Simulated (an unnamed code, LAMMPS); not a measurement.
# Amorphous 75SiO2-25TiO2 (mol %) (96 atoms): geometry optimisation, part 3 of 3

Aim: bring amorphous 75SiO2-25TiO2 (mol %) (96 atoms) to a nearby minimum of the energy and see what moves.

unnamed code; Kohn-Sham DFT, PBE, PAW (set soft_2), plane waves.

The cell: 24 Si, 8 Ti and 64 O. The quench rate of 50 K/ps is many orders above laboratory rates. The starting topology of bonds comes from the classical model. Only the Γ point is sampled, in a cell whose shortest periodic width is 11 Å.

So far. Step 4 (Relaxation): The relaxation changed the energy by -42.7 meV/atom, and atoms moved by 0.26 Å r.m.s., 0.80 Å at most.

## 6. Single point at the relaxed geometry

The electronic structure is read at the final geometry, in a run of its own.

The input, input.yaml:

```yaml
crystal:
  lattice:
    - [11.1529, 0.0, 0.0]
    - [0.0, 11.1529, 0.0]
    - [0.0, 0.0, 11.1529]
  atoms:
    - { symbol: Si, position: [0.54429, 0.83732, 0.2165] }
    - { symbol: Si, position: [0.97793, 0.92398, 0.11375] }
    - { symbol: Si, position: [0.31269, 0.95843, 0.29346] }
    - { symbol: Si, position: [0.79217, 0.63284, 0.72116] }
    - { symbol: Si, position: [0.70714, 0.63956, 0.34633] }
    - { symbol: Si, position: [0.07028, 0.91283, 0.38053] }
    - { symbol: Si, position: [0.35344, 0.10062, 0.97687] }
    - { symbol: Si, position: [0.61278, 0.06778, 0.09985] }
    - { symbol: Si, position: [0.01841, 0.48614, 0.11704] }
    - { symbol: Si, position: [0.67739, 0.15329, 0.35965] }
    - { symbol: Si, position: [0.60043, 0.99617, 0.58626] }
    - { symbol: Si, position: [0.22893, 0.8827, 0.03131] }
    - { symbol: Si, position: [0.93386, 0.15554, 0.45825] }
    - { symbol: Si, position: [0.27714, 0.62631, 0.74659] }
    - { symbol: Si, position: [0.02985, 0.42563, 0.39979] }
    - { symbol: Si, position: [0.79615, 0.15326, 0.89429] }
    - { symbol: Si, position: [0.23261, 0.19863, 0.20375] }
    - { symbol: Si, position: [0.24467, 0.60538, 0.02008] }
    - { symbol: Si, position: [0.54707, 0.71739, 0.98406] }
    - { symbol: Si, position: [0.53452, 0.44091, 0.96086] }
    - { symbol: Si, position: [0.39111, 0.41814, 0.16434] }
    - { symbol: Si, position: [0.93408, 0.67955, 0.48553] }
    - { symbol: Si, position: [0.53342, 0.75848, 0.72278] }
    - { symbol: Si, position: [0.87031, 0.02302, 0.68148] }
    - { symbol: Ti, position: [0.69456, 0.38435, 0.19517] }
    - { symbol: Ti, position: [0.67417, 0.36767, 0.72593] }
    - { symbol: Ti, position: [0.2798, 0.39798, 0.55192] }
    - { symbol: Ti, position: [0.35071, 0.11648, 0.69404] }
    - { symbol: Ti, position: [0.56522, 0.42622, 0.44097] }
    - { symbol: Ti, position: [0.95983, 0.22494, 0.1107] }
    - { symbol: Ti, position: [0.13154, 0.87245, 0.64179] }
    - { symbol: Ti, position: [0.84204, 0.68106, 0.00425] }
    - { symbol: O, position: [0.53312, 0.80386, 0.86476] }
    - { symbol: O, position: [0.10854, 0.59131, 0.06815] }
    - { symbol: O, position: [0.63839, 0.57266, 0.45752] }
    - { symbol: O, position: [0.68437, 0.69606, 0.02377] }
    - { symbol: O, position: [0.72759, 0.2281, 0.78804] }
    - { symbol: O, position: [0.09083, 0.19164, 0.22724] }
    - { symbol: O, position: [0.2618, 0.56303, 0.87889] }
    - { symbol: O, position: [0.26547, 0.74745, 0.00053] }
    - { symbol: O, position: [0.36234, 0.16738, 0.84735] }
    - { symbol: O, position: [0.8562, 0.03914, 0.82425] }
    - { symbol: O, position: [0.60211, 0.35383, 0.58336] }
    - { symbol: O, position: [0.40925, 0.68057, 0.70903] }
    - { symbol: O, position: [0.01896, 0.4753, 0.26433] }
    - { symbol: O, position: [0.96109, 0.2983, 0.43438] }
    - { symbol: O, position: [0.02926, 0.04226, 0.43535] }
    - { symbol: O, position: [0.74056, 0.97828, 0.62761] }
    - { symbol: O, position: [0.47703, 0.08709, 0.05247] }
    - { symbol: O, position: [0.81773, 0.1178, 0.37777] }
    - { symbol: O, position: [0.32584, 0.54613, 0.12828] }
    - { symbol: O, position: [0.78789, 0.48667, 0.71814] }
    - { symbol: O, position: [0.66429, 0.30068, 0.37167] }
    - { symbol: O, position: [0.89946, 0.23187, 0.95453] }
    - { symbol: O, position: [0.47964, 0.77287, 0.10221] }
    - { symbol: O, position: [0.24484, 0.51717, 0.65563] }
    - { symbol: O, position: [0.16664, 0.3973, 0.43917] }
    - { symbol: O, position: [0.73603, 0.52947, 0.25463] }
    - { symbol: O, position: [0.87321, 0.69353, 0.61531] }
    - { symbol: O, position: [0.08796, 0.9125, 0.0164] }
    - { symbol: O, position: [0.50716, 0.0845, 0.65741] }
    - { symbol: O, position: [0.21787, 0.90856, 0.39794] }
    - { symbol: O, position: [0.4083, 0.44696, 0.47058] }
    - { symbol: O, position: [0.83385, 0.30132, 0.18557] }
    - { symbol: O, position: [0.62122, 0.74433, 0.29579] }
    - { symbol: O, position: [0.53951, 0.8629, 0.61711] }
    - { symbol: O, position: [0.42955, 0.36592, 0.03069] }
    - { symbol: O, position: [0.17967, 0.73798, 0.71847] }
    - { symbol: O, position: [0.05481, 0.35806, 0.0633] }
    - { symbol: O, position: [0.30718, 0.96578, 0.94106] }
    - { symbol: O, position: [0.92415, 0.05664, 0.11657] }
    - { symbol: O, position: [0.63471, 0.93493, 0.15578] }
    - { symbol: O, position: [0.88693, 0.81789, 0.07597] }
    - { symbol: O, position: [0.29523, 0.32895, 0.22714] }
    - { symbol: O, position: [0.30118, 0.24447, 0.61222] }
    - { symbol: O, position: [0.90784, 0.14237, 0.603] }
    - { symbol: O, position: [0.24017, 0.98737, 0.66389] }
    - { symbol: O, position: [0.65293, 0.67666, 0.70841] }
    [... 12 atom lines left out ...]
    - { symbol: O, position: [0.69885, 0.10099, 0.99013] }
    - { symbol: O, position: [0.51315, 0.42635, 0.24798] }
    - { symbol: O, position: [0.85738, 0.68022, 0.84238] }
    - { symbol: O, position: [0.25447, 0.16243, 0.06251] }
    - { symbol: O, position: [0.26106, 0.90831, 0.16956] }
    - { symbol: O, position: [0.63203, 0.15324, 0.21837] }
kpoints:
  mp_grid: { grid: [1, 1, 1] }
hamiltonian:
  xc: pbe
scf:
  occupations: { method: fermi_dirac, width: 0.025 }
output:
  forces: true
  stress: true
  populations: true
  dos:
    method: { smearing: { sigma: 0.08 } }
    de: 0.1
    projected: { site_lists: { O: [O], Si: [Si], Ti: [Ti] } }
  eigenvalues: true
  write_density: true
  write_potential: true
  volumetric_format: npy
```

Command:

```bash
$ dft run input.yaml --threads 4 --pin off --max-ram 8192MiB --backend cpu --events-out ev --progress --plain --runs-dir out
```

Numbers of over 12 decimals in the logs are rounded to 6 here.

The log of the run:

```text
[...]
Crystal: 96 atoms, lattice volume = 1387.278 Å³
Basis set: ecut = 420 eV, 27201 PW (Γ), exchange–correlation on 150×150×150 points (8 copies of the dense FFT grid, shifted against one another)
Bands: 384, of which v1, the nominal top of the filled ones, is band 288 counted from 1 (287 counted from 0)
Symmetry: 1 space group operations
[...]
k-points: 1
[...]
SCF iter   1: F=—  HF=-71677.297358 eV  |F-HF|=—  |Δ(HF+E_count)|=         —  Δρ=3.08e-3  dr2=1.89e-1  ethr=1.77e-3  ⟨swp⟩=5.0  Hψ=1547  notcnv=0  defer=57
[...]
SCF iter  12: F=-71677.292605 eV  HF=-71677.292605 eV  |F-HF|=1.45e-8  |Δ(HF+E_count)|=   2.79e-8  Δρ=1.65e-6  dr2=4.22e-8  ethr=1.74e-11  ⟨swp⟩=18.0  Hψ=3141  notcnv=0
SCF 1 converged in 12 iterations: F = -71677.292605 eV  dr2 = 4.22e-8
[...]
WARN: The input density's exchange-correlation potential varies sharply where the density is thin. Do not read a vacuum level from v_tot or v_xc, or from such a field of the output density. On a cell that repeats whose density bears no net charge and no dipole along the vacuum's axis use v_es (v_loc + v_h of the components); [...]
SCF converged after 12 iterations
Free energy (F): -71677.292605 eV
[...]
Internal energy: -71677.292605 eV  (E = F + TS)
E sigma→0 (E₀):  -71677.292605 eV
Fermi energy:    3.954000 eV
[...]
--- Forces (eV/Å), atoms counted from 1 ---
  atom   1  Si    -0.00108592    -0.00053755     0.01477598
  atom   2  Si     0.01148696     0.00412955    -0.01467531
  atom   3  Si     0.00566125     0.00148483    -0.01127409
  atom   4  Si     0.00839745     0.00079751    -0.00830058
  atom   5  Si    -0.01990326    -0.00087320     0.01323032
  atom   6  Si    -0.00373300    -0.01238118     0.00282887
  atom   7  Si     0.00658344     0.00281634     0.00531343
  atom   8  Si    -0.01889497     0.01581370    -0.00079991
  atom   9  Si     0.01087375    -0.00699266    -0.00189633
  atom  10  Si     0.01219755    -0.00179887     0.02397889
  atom  11  Si    -0.00253266    -0.01311507     0.00687823
  atom  12  Si     0.00839374    -0.00807788    -0.00183538
  atom  13  Si     0.01096893     0.01276165     0.01440314
  atom  14  Si    -0.00441528     0.00016607     0.00134752
[...]
atom  95  O     -0.00415212     0.00235062     0.00322775
  atom  96  O      0.00248207    -0.01241485    -0.00700765
  max |Σ_I F_I| component: 3.72e-5 eV/Å
--- Stress (GPa, compression-positive) ---
        1.546122       0.473997      -0.413390
        0.473998      -0.743262       2.754412
       -0.413387       2.754411       1.004038
  P = ⅓ Tr σ = 0.6023 GPa (6.023 kbar)
--- Band table (eV) ---
[...]
--- Löwdin populations: 96 sites ---
  site symbol       q [e]
     0     Si      2.2160
     1     Si      2.2592
     2     Si      2.2299
[...]
95      O      6.7859
  spilling = 0.010382 (of n_electrons = 576.000000)
```

Elapsed: 1.7 min, on 4 threads of AMD EPYC (Zen 3), shared host; peak memory 1.8 GiB.

The program notes that the exchange-correlation potential is rough where the density is thin.

Read from the output:

```
free energy                                      : -71677.2926 eV
free energy per atom                             : -746.6385 eV/atom
SCF cycles                                       : 12
pressure                                         : 0.6023 GPa
r.m.s. force component                           : 0.00904 eV/Å
longest force                                    : 0.04209 eV/Å
Fermi energy                                     : 3.954 eV
gap (highest filled to lowest empty level) : 2.196 eV
spilling of the projection                       : 0.01038
```

Löwdin charges by element and coordination (they lack the spilled electrons, 0.062 e an atom on average):

| element | coordination | atoms | mean charge (e) | spread | least | most |
| --- | --- | --- | --- | --- | --- | --- |
| O | all | 64 | -0.742 | 0.0624 | -0.814 | -0.559 |
| O | 2 | 61 | -0.740 | 0.0631 | -0.814 | -0.559 |
| O | 3 | 3 | -0.775 | 0.027 | -0.812 | -0.750 |
| Si | all | 24 | 1.75 | 0.0217 | 1.71 | 1.78 |
| Ti | all | 8 | 1.42 | 0.0184 | 1.39 | 1.45 |
| Ti | 4 | 5 | 1.42 | 0.0141 | 1.41 | 1.45 |
| Ti | 5 | 3 | 1.41 | 0.0199 | 1.39 | 1.43 |

Density of states as counts of states in windows of 1 eV (from the Fermi level), total and the larger projections:

| from (eV) | to (eV) | total | O p | Ti d | Si p |
| --- | --- | --- | --- | --- | --- |
| -10 | -9 | 14.4 | 9.7 | 0.1 | 1.0 |
| -9 | -8 | 14.6 | 10.3 | 0.2 | 1.6 |
| -8 | -7 | 26.8 | 20.3 | 0.2 | 4.9 |
| -7 | -6 | 35.1 | 26.2 | 2.1 | 4.7 |
| -6 | -5 | 42.5 | 33.0 | 3.4 | 3.4 |
| -5 | -4 | 71.0 | 60.2 | 4.9 | 2.7 |
| -4 | -3 | 81.8 | 73.6 | 3.9 | 1.8 |
| -3 | -2 | 72.0 | 68.0 | 1.7 | 0.8 |
| -2 | -1 | 15.3 | 14.6 | 0.2 | 0.2 |
| -1 | 0 | 0.0 | 0.0 | 0.0 | 0.0 |
| 0 | 1 | 0.4 | 0.1 | 0.3 | 0.0 |
| 1 | 2 | 12.6 | 1.6 | 10.1 | 0.2 |
| 2 | 3 | 27.1 | 4.2 | 20.8 | 0.5 |
| 3 | 4 | 26.5 | 4.5 | 17.0 | 0.7 |
| 4 | 5 | 15.8 | 3.0 | 7.7 | 1.2 |

The curve was stored every 0.10 eV, coarse against its broadening of 0.08 eV, so these counts are rough.

Between -26 and -10 eV lie 138 more states.

The stored curve holds about 512 of the 576 electrons; the rest, give or take the few that broadening carries across the Fermi level, lie in deeper levels below its range.

The levels nearest the highest filled one (over half full), pooled over k-points and spins:

| level less the highest filled one (eV) | occupation |
| --- | --- |
| -0.743 | 2 |
| -0.655 | 2 |
| -0.618 | 2 |
| -0.407 | 2 |
| -0.394 | 2 |
| 0 | 2 |
| 2.20 | 0 |
| 2.38 | 0 |
| 2.56 | 0 |
| 2.75 | 0 |
| 3.00 | 0 |
| 3.12 | 0 |

Mean Löwdin charges: O -0.74, Si +1.75, Ti +1.42 e (they miss 1.0 % of the electrons, so they add up to more than the cell's charge). The largest share in the top eV of filled states is O p (96 % of the projected weight), and in the lowest eV of empty states Ti d (82 % of the projected weight).

Local excerpt of 8 atoms (numbers count through the whole input) about O53, which has 3 bonded neighbours where the commonest count for O is 2; x, y, z are measured from there.

| atom | x | y | z | distance (Å) | bonds | Löwdin charge (e) |
| --- | --- | --- | --- | --- | --- | --- |
| O53 | 0.00 | 0.00 | 0.00 | 0.00 | 3 | -0.75 |
| Si10 | 0.15 | -1.64 | -0.13 | 1.66 | 4 | 1.75 |
| Ti29 | -1.10 | 1.40 | 0.77 | 1.94 | 5 | 1.39 |
| Ti25 | 0.34 | 0.93 | -1.97 | 2.20 | 5 | 1.40 |
| O96 | -0.36 | -1.64 | -1.71 | 2.40 | 2 | -0.79 |
| O43 | -0.69 | 0.59 | 2.36 | 2.53 | 2 | -0.58 |
| O92 | -1.69 | 1.40 | -1.38 | 2.59 | 3 | -0.81 |
| O50 | 1.71 | -2.04 | 0.07 | 2.66 | 2 | -0.78 |

The column of bonds counts only the pairs O-Si within 2.08 Å, O-Ti within 2.64 Å; other neighbours, such as metal atoms beside each other in a compound, aren't counted, and periodic images can show an atom twice.

## 7. Summary of results

| Quantity | Value |
| --- | --- |
| energy change in the relaxation | -42.72 meV/atom |
| r.m.s. displacement | 0.2594 Å |
| largest displacement | 0.7999 Å |
| free energy per atom | -746.6385 eV/atom |
| pressure | 0.6023 GPa |
| r.m.s. force component | 0.00904 eV/Å |
| gap (highest filled to lowest empty level) | 2.196 eV |
| wall time of the 3 DFT runs | 15 min |

What this shows: Relaxation lowers the energy by 42.7 meV/atom and moves atoms by 0.26 Å r.m.s.; the r.m.s. force component goes from 0.83 to 0.0090 eV/Å. By the final cutoffs 0 of 130 bonded pairs parted and 1 joined. First to last step the energy falls by 4.101 eV; the largest move, 0.80 Å, is that of O43. The O-Ti bonds change most in mean length: from 1.840 Å (spread 0.140) to 1.876 Å (spread 0.135), and their number from 34 to 35. With the cutoffs above, 95 % of O atoms have 2, all Si atoms have 4 and 62 % of Ti atoms have 4 bonded neighbours. Counting bonds to Si alone, not to Ti, 58 % of the oxygens join two of these atoms and 34 % one; 8 % join none. Between filled and empty levels lie 2.20 eV (at Γ alone); a semilocal functional tends to put such gaps too low. In a disordered cell it changes from sample to sample, and tail or defect levels can set it.

**Limits.** The network of bonds at the start is that of the classical potential that made the cell; in DFT 0 of its 130 bonded pairs passed out of the cutoffs and 1 came within them.

[Logs are printed without paths, hosts, clocks, repeated set-up lines and the standing remarks that a program may print on its own settings, such as how far it seeks lower states.]

[Hosts, paths, dates, database ids (printed as entryN), source tags and the programs' standing remarks are cut or masked in the printed files.]
